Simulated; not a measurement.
# The 1T-ZrSSe bilayer (AA) between two gates

How do the bands of the 1T-ZrSSe bilayer (AA) follow a displacement field between two gates?

Calculated with an electronic-structure code; plane-wave DFT, PBE-D3(BJ), built-in PAW.

### Step 1. Starting point

The cell holds 6 atoms: 2 Se, 2 Zr and 2 S. Its edges and angles: a = 3.740 Å, b = 3.740 Å, c = 50.355 Å, α = 90.0°, β = 90.0°, γ = 120.0°. Regions: layer 1: 1T-ZrSSe, 3 atoms (1 Se, 1 Zr and 1 S); layer 2: 1T-ZrSSe, 3 atoms (1 Se, 1 Zr and 1 S). Vacuum lies along c.

### Step 2. Relaxing the slab

The starting cell is a guess, so the in-plane lattice and the atoms are relaxed first, with the slab cut off from its images along the normal.

The input, input.yaml:

```yaml
crystal:
  lattice:
    - [3.74, 0.0, 0.0]
    - [-1.87, 3.2389350102, 0.0]
    - [0.0, 0.0, 50.3545155593]
  atoms:
    - { symbol: Se, position: [0.6666666667, 0.3333333333, 0.4041345602] }
    - { symbol: Zr, position: [0.0, 0.0, 0.4393782857] }
    - { symbol: S, position: [0.3333333333, 0.6666666667, 0.469714732] }
    - { symbol: Se, position: [0.6666666667, 0.3333333333, 0.530285268] }
    - { symbol: Zr, position: [0.0, 0.0, 0.5655289935] }
    - { symbol: S, position: [0.3333333333, 0.6666666667, 0.5958654398] }
  periodic: [true, true, false]
kpoints:
  mp_grid: { grid: [12, 12, 1] }
hamiltonian:
  xc: pbe
  dispersion: d3bj
scf:
  occupations: { method: fermi_dirac, width: 0.05 }
  convergence: { dr2_threshold: 1.0e-09 }
relax:
  f_tol: 0.004
  max_steps: 90
  cell: {}
output:
  write_potential: true
  write_density: true
  volumetric_format: npy
```

Started as:

```sh
dft run input.yaml --threads 4 --pin off --max-ram 8192MiB --backend cpu --events-out ev --progress --plain --runs-dir out
```

Numbers of over 12 decimals in the logs are rounded to 6 here.

The program printed:

```text
Warning: relax.cell: scf.convergence.dr2_threshold = 1e-9 eV is looser than the 1.55319706994e-10 eV advised for a relaxation that steers and ends on the stress (1e-10 eV for each atom of the cell: 6, times the square of relax.cell.stress_2d_tol = 0.05 N/m over 19.7 Å (the atoms' height at the walk's start and 5 Å past either face), 2.544e-2 GPa, over a crystal's default 0.05). What an SCF threshold leaves in a stress goes as its square root, and in the free energy as the threshold itself, and one threshold admits the most on a small cell: [figures from the program's tests cut] Set scf.convergence.dr2_threshold to 1.55319706994e-10 eV or tighter. [rest of the remark cut]
Engine: dft, x86_64-unknown-linux-gnu
Pseudopotentials: kind: paw
Pseudopotential: Se, paw, valence charge 16, recommended cutoff 420 eV (normal), Se.paw
Pseudopotential: Zr, paw, valence charge 12, recommended cutoff 420 eV (normal), Zr.paw
Pseudopotential: S, paw, valence charge 6, recommended cutoff 420 eV (normal), S.paw
Functional definition: PBE
  parameter kappa = 0.804
  parameter beta = 0.066725
  exchange = pbe_x(kappa = kappa, mu = beta*pi^2/3)
  correlation = pbe_c(beta = beta)
Crystal: 6 atoms, lattice volume = 609.975 Å³
Basis set: ecut = 420 eV, 11965 PW (Γ), exchange–correlation on 50×50×720 points (8 copies of the dense FFT grid, shifted against one another)
Bands: 41, of which v1, the nominal top of the filled ones, is band 34 counted from 1 (33 counted from 0)
Symmetry: 6 space group operations
Space group: P3m1 (ITA 156), of the structure as read, at distance tolerance 8.5e-5 Å
k-points: 19 of 144 (time reversal used)
Non-local potential: Se, projectors of the file, l = 0: 2, l = 1: 2, l = 2: 3, l = 3: 1
Non-local potential: Zr, projectors of the file, l = 0: 3, l = 1: 2, l = 2: 2, l = 3: 2
Non-local potential: S, projectors of the file, l = 0: 2, l = 1: 2, l = 2: 2
PAW form: soft (Blöchl's): semilocal exchange-correlation on the pseudo side does not see the compensation charge
PAW one-centre angular grid: Se, 590 points (default); XC on 64 Gauss nodes
PAW one-centre angular grid: Zr, 590 points (default); XC on 64 Gauss nodes
PAW one-centre angular grid: S, 110 points (default); XC on 64 Gauss nodes
Initial density: superposition of atomic densities (neutral atoms: chi_scale 0, normalization atom), corrected by the library's trained network
Initial wavefunctions: pseudopotential atomic-orbital guess
Functional: x = pbe(κ = 0.804, μ = 0.219515), c = pbe(β = 0.066725)
SCF iter   1: F=—  HF=-21120.110615 eV  |F-HF|=—  |Δ(HF+E_count)|=         —  Δρ=9.43e-4  dr2=4.80e-2  ethr=1.77e-3  ⟨swp⟩=11.8  Hψ=4202  notcnv=0  defer=4
preconditioner: auto → LDOS  [insulator: Δε(μ)=0.235 eV  Ē_g=6.974 eV  σ=0.050 eV  W_gap=0.81  n_scr=30 (ndim 8)  ℏωp=8.5 eV  f_vac=0.737  D(μ)=0.15/eV (n_scr^D=2)  ε∞_Penn≈2.5  β→1.0]
SCF iter   2: F=—  HF=-21120.140833 eV  |F-HF|=—  |Δ(HF+E_count)|=   3.02e-2  Δρ=2.34e-3  dr2=3.56e-1  ethr=7.06e-5  ⟨swp⟩=3.8  Hψ=1836  notcnv=0  defer=16
SCF iter   3: F=—  HF=-21120.109477 eV  |F-HF|=—  |Δ(HF+E_count)|=   3.14e-2  Δρ=7.58e-4  dr2=2.41e-2  ethr=7.06e-5  ⟨swp⟩=3.3  Hψ=1375  notcnv=0  defer=16
SCF iter   4: F=—  HF=-21120.106495 eV  |F-HF|=—  |Δ(HF+E_count)|=   2.98e-3  Δρ=1.39e-4  dr2=9.54e-4  ethr=3.54e-5  ⟨swp⟩=2.5  Hψ=1101  notcnv=0  defer=16
SCF iter   5: F=—  HF=-21120.106616 eV  |F-HF|=—  |Δ(HF+E_count)|=   1.21e-4  Δρ=8.44e-5  dr2=2.57e-4  ethr=1.40e-6  ⟨swp⟩=3.0  Hψ=1226  notcnv=0  defer=16
SCF iter   6: F=—  HF=-21120.106609 eV  |F-HF|=—  |Δ(HF+E_count)|=   7.12e-6  Δρ=2.93e-5  dr2=1.77e-5  ethr=3.78e-7  ⟨swp⟩=2.9  Hψ=1141  notcnv=0  defer=16
SCF iter   7: F=—  HF=-21120.106579 eV  |F-HF|=—  |Δ(HF+E_count)|=   2.98e-5  Δρ=1.18e-5  dr2=2.91e-6  ethr=2.60e-8  ⟨swp⟩=3.3  Hψ=1311  notcnv=0  defer=16
SCF iter   8: F=—  HF=-21120.106635 eV  |F-HF|=—  |Δ(HF+E_count)|=   5.57e-5  Δρ=5.36e-6  dr2=8.85e-7  ethr=4.28e-9  ⟨swp⟩=3.3  Hψ=1548  notcnv=0  defer=16
SCF iter   9: F=—  HF=-21120.106635 eV  |F-HF|=—  |Δ(HF+E_count)|=   1.33e-7  Δρ=2.30e-6  dr2=1.42e-7  ethr=1.30e-9  ⟨swp⟩=2.5  Hψ=1099  notcnv=0  defer=16
SCF iter  10: F=—  HF=-21120.106635 eV  |F-HF|=—  |Δ(HF+E_count)|=   2.10e-7  Δρ=1.09e-6  dr2=8.65e-8  ethr=2.09e-10  ⟨swp⟩=2.9  Hψ=1537  notcnv=0  defer=16
SCF iter  11: F=—  HF=-21120.106635 eV  |F-HF|=—  |Δ(HF+E_count)|=   1.76e-8  Δρ=6.69e-7  dr2=3.39e-9  ethr=1.27e-10  ⟨swp⟩=2.5  Hψ=1005  notcnv=0  defer=16
SCF iter  12: F=—  HF=-21120.106635 eV  |F-HF|=—  |Δ(HF+E_count)|=   3.00e-8  Δρ=1.93e-7  dr2=2.03e-9  ethr=1.47e-12  ⟨swp⟩=11.9  Hψ=5757  notcnv=0
SCF iter  13: F=-21120.106635 eV  HF=-21120.106635 eV  |F-HF|=1.75e-10  |Δ(HF+E_count)|=  4.15e-10  Δρ=8.68e-8  dr2=2.53e-10  ethr=1.47e-12  ⟨swp⟩=7.6  Hψ=4773  notcnv=0
SCF 1 converged in 13 iterations: F = -21120.106635 eV  dr2 = 2.53e-10
  greatest PAW one-centre occupation: 1.000 electrons in one spin orbital (limit 2), on the Se atom at site 3 (counted from 0), in its partial waves of l = 2
relax step   1: F+E_penalty+E_count = -21120.10663479 eV  Δ(F+E_penalty+E_count) = +0.000e0 eV  max|allowed force component| = 1.393e0 eV/Å  Δτ_max = 0.0000 Å  P = -7.673 N/m  Ω = 609.975 Å³  fix = [c, alpha, beta]  reactions: c -0.000 N/m  (13 SCF iters, accepted)
Crystal: 6 atoms, lattice volume = 600.105 Å³
Basis set: ecut = 420 eV, 11809 PW (Γ), exchange–correlation on 50×50×720 points (8 copies of the dense FFT grid, shifted against one another)
Initial density: handed on by an earlier stage of this run
Initial wavefunctions: those handed on with the density
iter 1 solved again at ethr=8.03e-4 eV; its pass at ethr=3.10e-3 eV (dr2=5.46e-1 eV) is discarded
SCF iter   1: F=—  HF=-21120.573326 eV  |F-HF|=—  |Δ(HF+E_count)|=         —  Δρ=5.07e-3  dr2=6.01e-1  ethr=8.03e-4  ⟨swp⟩=2.0  Hψ=5287  notcnv=0
eigensolver tolerance schedule calibrated: the retry pair's looser diagonalisation under-reported the residual by θ = 0.09 (0.16/decade); ethr = c·dr2/N_el runs at the constant in force after the calibration composes with the one it found (an armed cap, an earlier calibration), c = 4.1e-2
preconditioner: auto → Resta (q_TF=auto, 1.898 Å⁻¹)  ε∞=2.4  [insulator: Δε(μ)=0.634 eV  Ē_g=7.323 eV  σ=0.050 eV  W_gap=1.00  n_scr=30 (ndim 8)  ℏωp=8.6 eV  f_vac=0.745  D(μ)=0.00/eV (n_scr^D=0)  ε∞_Penn≈2.4  vacuum switching on, ρ_ref=3.9e-3 e/Å³]
SCF iter   2: F=—  HF=-21120.475142 eV  |F-HF|=—  |Δ(HF+E_count)|=   9.82e-2  Δρ=2.96e-3  dr2=1.13e-1  ethr=3.64e-4  ⟨swp⟩=6.6  Hψ=1698  notcnv=0  defer=1
[...]
SCF iter   7: F=—  HF=-21120.552669 eV  |F-HF|=—  |Δ(HF+E_count)|=   2.45e-5  Δρ=4.32e-5  dr2=1.83e-5  ethr=4.74e-7  ⟨swp⟩=2.3  Hψ=943  notcnv=0  defer=11
SCF iter   8: F=—  HF=-21120.552664 eV  |F-HF|=—  |Δ(HF+E_count)|=   4.46e-6  Δρ=8.76e-6  dr2=6.81e-7  ethr=2.69e-8  ⟨swp⟩=3.1  Hψ=1379  notcnv=0  defer=11
SCF iter   9: F=—  HF=-21120.552716 eV  |F-HF|=—  |Δ(HF+E_count)|=   5.12e-5  Δρ=2.98e-6  dr2=9.35e-8  ethr=1.00e-9  ⟨swp⟩=3.0  Hψ=1595  notcnv=0  defer=11
SCF iter  10: F=—  HF=-21120.552716 eV  |F-HF|=—  |Δ(HF+E_count)|=   4.68e-8  Δρ=1.59e-6  dr2=4.63e-8  ethr=1.37e-10  ⟨swp⟩=3.1  Hψ=1440  notcnv=0  defer=11
SCF iter  11: F=—  HF=-21120.552716 eV  |F-HF|=—  |Δ(HF+E_count)|=  5.68e-10  Δρ=4.26e-7  dr2=1.23e-9  ethr=6.81e-11  ⟨swp⟩=2.6  Hψ=1127  notcnv=0  defer=11
SCF iter  12: F=-21120.552716 eV  HF=-21120.552716 eV  |F-HF|=1.56e-10  |Δ(HF+E_count)|=   2.78e-9  Δρ=1.77e-7  dr2=7.90e-10  ethr=1.47e-12  ⟨swp⟩=11.2  Hψ=5621  notcnv=0
SCF 3 converged in 12 iterations: F = -21120.552716 eV  dr2 = 7.90e-10
relax step   3: F+E_penalty+E_count = -21120.55271563 eV  Δ(F+E_penalty+E_count) = -1.015e-1 eV  max|allowed force component| = 7.582e-2 eV/Å  Δτ_max = 0.1904 Å  P = -0.667 N/m  Ω = 597.338 Å³  energy of the carried Pulay correction = +2.552e-4 eV  fix = [c, alpha, beta]  reactions: c -0.000 N/m  (12 SCF iters, accepted)
[...]
relax step   4: F+E_penalty+E_count = -21120.54529560 eV  Δ(F+E_penalty+E_count) = +7.420e-3 eV  max|allowed force component| = 1.746e-1 eV/Å  Δτ_max = 0.1929 Å  P = +0.072 N/m  Ω = 594.122 Å³  energy of the carried Pulay correction = +3.210e-4 eV  fix = [c, alpha, beta]  (13 SCF iters, rejected (line search))
[...]
relax step   5: F+E_penalty+E_count = -21120.55911282 eV  Δ(F+E_penalty+E_count) = -6.397e-3 eV  max|allowed force component| = 2.384e-2 eV/Å  Δτ_max = 0.0432 Å  P = -0.178 N/m  Ω = 595.613 Å³  energy of the carried Pulay correction = +2.904e-4 eV  fix = [c, alpha, beta]  reactions: c -0.000 N/m  (12 SCF iters, accepted)
[...]
relax step   6: F+E_penalty+E_count = -21120.56169716 eV  Δ(F+E_penalty+E_count) = -2.584e-3 eV  max|allowed force component| = 5.922e-3 eV/Å  Δτ_max = 0.0466 Å  P = +0.022 N/m  Ω = 594.483 Å³  energy of the carried Pulay correction = +3.136e-4 eV  fix = [c, alpha, beta]  reactions: c +0.000 N/m  (12 SCF iters, accepted)
[...]
relax step   7: F+E_penalty+E_count = -21120.56170642 eV  Δ(F+E_penalty+E_count) = -9.260e-6 eV  max|allowed force component| = 2.064e-3 eV/Å  Δτ_max = 0.0038 Å  P = -0.020 N/m  Ω = 594.977 Å³  energy of the carried Pulay correction = +3.034e-4 eV  fix = [c, alpha, beta]  reactions: c -0.000 N/m  (8 SCF iters, accepted)
Initial wavefunctions: pseudopotential atomic-orbital guess (no wavefunctions were taken with the density)
iter 1 solved again at ethr=7.28e-8 eV; its pass at ethr=3.10e-3 eV (dr2=4.95e-5 eV) is discarded
SCF iter   1: F=—  HF=-21120.561265 eV  |F-HF|=—  |Δ(HF+E_count)|=         —  Δρ=1.06e-5  dr2=8.44e-8  ethr=7.28e-8  ⟨swp⟩=5.6  Hψ=7951  notcnv=0
SCF iter   2: F=—  HF=-21120.561361 eV  |F-HF|=—  |Δ(HF+E_count)|=   9.64e-5  Δρ=5.47e-6  dr2=3.43e-8  ethr=1.24e-10  ⟨swp⟩=4.3  Hψ=2205  notcnv=0
SCF iter   3: F=—  HF=-21120.561361 eV  |F-HF|=—  |Δ(HF+E_count)|=   6.33e-8  Δρ=2.09e-6  dr2=7.60e-8  ethr=5.04e-11  ⟨swp⟩=3.3  Hψ=1512  notcnv=0
SCF iter   4: F=—  HF=-21120.561361 eV  |F-HF|=—  |Δ(HF+E_count)|=   2.86e-9  Δρ=1.06e-6  dr2=6.61e-9  ethr=5.04e-11  ⟨swp⟩=2.4  Hψ=1012  notcnv=0
SCF iter   5: F=-21120.561361 eV  HF=-21120.561361 eV  |F-HF|=8.73e-10  |Δ(HF+E_count)|=   1.47e-9  Δρ=3.88e-7  dr2=4.09e-10  ethr=1.47e-12  ⟨swp⟩=13.8  Hψ=6599  notcnv=0
SCF 8 converged in 5 iterations: F = -21120.561361 eV  dr2 = 4.09e-10
relax step   8: F+E_penalty+E_count = -21120.56136121 eV  Δ(F+E_penalty+E_count) = +3.452e-4 eV  max|allowed force component| = 2.085e-3 eV/Å  Δτ_max = 0.0000 Å  P = -0.019 N/m  Ω = 594.977 Å³  fix = [c, alpha, beta]  reactions: c -0.000 N/m  stress off target by 1.87e-2 N/m on what of the cell is left free  SCF on the basis re-selected at this cell (its energy is not comparable with the rows above)  (5 SCF iters)
basis re-selected at this cell: Δ(F+E_penalty+E_count) = +3.452e-4 eV, ΔP = +0.002 N/m vs the last step (what re-selecting the basis moved, of the pressure what is left beyond the Pulay correction that the steps carried, after the strain that the cell walked since its last selection, with what the two solves' SCF thresholds leave and, on support functions, any second-order correction that the steps lacked; it is no m [...]
WARN: The output density's exchange-correlation potential varies sharply where the density is thin. Do not read a vacuum level from v_tot or v_xc, or from such a field of the output density. On a cell that repeats whose density bears no net charge and no dipole along the vacuum's axis use v_es (v_loc + v_h of the components); under efield.dipole_correction with no amplitude use v_es + v_field, which holds any externa [...]
SCF converged after 5 iterations
Free energy (F): -21120.561361 eV
Harris-Foulkes:  -21120.561361 eV  (|F-HF|=8.73e-10)
Internal energy: -21120.561181 eV  (E = F + TS)
E sigma→0 (E₀):  -21120.561271 eV
Entropy (-TS):   -0.000180 eV (-0.030 meV/atom)
Fermi energy:    -5.519822 eV
--- Per-component energies (eV) ---
  E_band       = -2008.395075
  E_kinetic    = 1117.905083
  E_local      = -322063.589675  (includes V_loc(G=0)·N_el)
  E_nonlocal   = -979.300239
  E_hartree    = 160201.150717
  E_xc         = -728.400960
  E_vxc        = -756.060846  (∫ρ·V_xc dr)
  E_paw        = -10929.195738  (= ΣΔE_a)
  E_vpaw       = 270.350414  (= ΣTr[D̂ρ^β])
  E_aug_tail   = -0.001127  (compensation charges beyond the density's cutoff)
  E_ewald      = 152262.779799
  E_disp       = -1.909041  (pairwise vdW)
  E_smearing   = -0.000180  (= −TS)
  E_closure    = 0.000000  (closes the sum)
  Σ components = -21120.561361   (vs F -21120.561361, Δ=0.00e0)
--- Forces (eV/Å), atoms counted from 1 ---
  atom   1  Se     0.00000000     0.00000000    -0.00161033
  atom   2  Zr     0.00000000    -0.00000000     0.00208374
  atom   3  S      0.00000000    -0.00000000    -0.00002542
  atom   4  Se     0.00000000     0.00000000    -0.00206470
  atom   5  Zr     0.00000000    -0.00000000     0.00196015
  atom   6  S      0.00000000    -0.00000000    -0.00035189
  max |Σ_I F_I| component: 8.45e-6 eV/Å
--- 2D stress c σ (N/m, compression-positive) ---
       -0.018686      -0.000000      -0.000000
        0.000000      -0.018686      -0.000000
       -0.000000      -0.000000      -0.000000
  P = ½ c Tr σ = -0.0187 N/m
--- Band table (eV; the first three rows and the last of 19) ---
  k-point 0: bands = [... 30 lower, -5.8720, -5.8720, -5.7590, -5.7590, -4.5592, -4.5592, -4.5343, -4.5343, ... 3 higher]
  k-point 1: bands = [... 30 lower, -6.3566, -6.2093, -6.1160, -5.9918, -4.4895, -4.4591, -4.2855, -4.2572, ... 3 higher]
  k-point 2: bands = [... 30 lower, -6.7905, -6.5092, -6.3754, -6.2638, -4.5833, -4.5704, -3.7992, -3.7798, ... 3 higher]
  k-point 18: bands = [... 30 lower, -7.9234, -7.8883, -7.8174, -7.6251, -3.7738, -3.7469, -3.3978, -3.2336, ... 3 higher]
  the weakly bound empty levels are not read free of the cell's end (no_gap_told)
--- Relaxed structure (7 steps of the walk, 6 accepted, 1 SCFs on fresh bases) ---
  F+E_penalty+E_count = -21120.56136121 eV   max|allowed force component| = 2.085e-3 eV/Å   (the final SCF, on the basis selected at the relaxed cell)
  cell:  # Å, volume = 594.9765 Å³
    - [3.693732, 0.0, 0]
    - [-1.846866, 3.198866, 0]
    - [0, 0, 50.3545155593]
  atoms:
    - { symbol: Se, position: [0.666667, 0.333333, 0.411033] }
    - { symbol: Zr, position: [7.618831592532117e-18, 0, 0.443792] }
    - { symbol: S, position: [0.333333, 0.666667, 0.471652] }
    - { symbol: Se, position: [0.666667, 0.333333, 0.528387] }
    - { symbol: Zr, position: [-7.702697260729847e-18, 0, 0.561066] }
    - { symbol: S, position: [0.333333, 0.666667, 0.588977] }
```

It took 60 s on 4 threads of Intel Xeon 6975P-C (Granite Rapids), shared host; peak memory 1.2 GiB; 3.8 min of CPU time.

The steps of the relaxation:

```csv
step,energy less that of the first step (eV),largest force component (eV/Å),volume (Å³)
1,0.0000,1.3932,609.98
2,-0.3446,0.7177,600.11
3,-0.4461,0.0758,597.34
4,-0.4387,0.1746,594.12
5,-0.4525,0.0238,595.61
6,-0.4551,0.0059,594.48
7,-0.4551,0.0021,594.98
8*,-0.4547,0.0021,594.98
```

Relaxation steps marked * repeat the geometry before them on a plane-wave basis chosen anew for their cell, so energy and pressure can jump there. Relaxation step 4 was tried and not accepted.

Forces are held to the 6 operations that the run works with; a distortion that breaks them can't arise in this run.

```csv
cell as run,before,after,change
a (Å),3.740,3.694,-1.2 %
b (Å),3.740,3.694,-1.2 %
```

The atoms that moved most (Å, along periodic axes as changes of fractional coordinates times the final cell, across vacuum about the mean position):

```csv
atom,dx,dy,dz,length
Se1,0.000,0.000,0.347,0.347
S6,0.000,0.000,-0.347,0.347
Zr5,0.000,0.000,-0.225,0.225
Zr2,0.000,0.000,0.222,0.222
S3,0.000,0.000,0.098,0.098
Se4,0.000,0.000,-0.096,0.096
```

The relaxed structure:

```xyz
6
Lattice="3.6937 0.0000 0.0000 -1.8469 3.1989 0.0000 0.0000 0.0000 50.3545" Properties=species:S:1:pos:R:3
Se    1.8469    1.0663   20.6974
Zr    0.0000    0.0000   22.3470
S     0.0000    2.1326   23.7498
Se    1.8469    1.0663   26.6066
Zr    0.0000    0.0000   28.2522
S     0.0000    2.1326   29.6577
```

Numbers from this step:

- energy at zero smearing: -21120.5613 eV

The lattice constant a goes from 3.740 to 3.694 Å.

[end of part 1 of 3]

[Logs are printed without paths, hosts, clocks, repeated set-up lines and the standing remarks that a program may print on its own settings, such as how far it seeks lower states.]

[Hosts, paths, dates, database ids (printed as entryN), source tags and the programs' standing remarks are cut or masked in the printed files.]

[Maps of the electrostatic potential energy from the program leave out the sawtooth potential of an applied field or a dipole correction, so their vacuum need not be flat; planar profiles and work functions include it.]
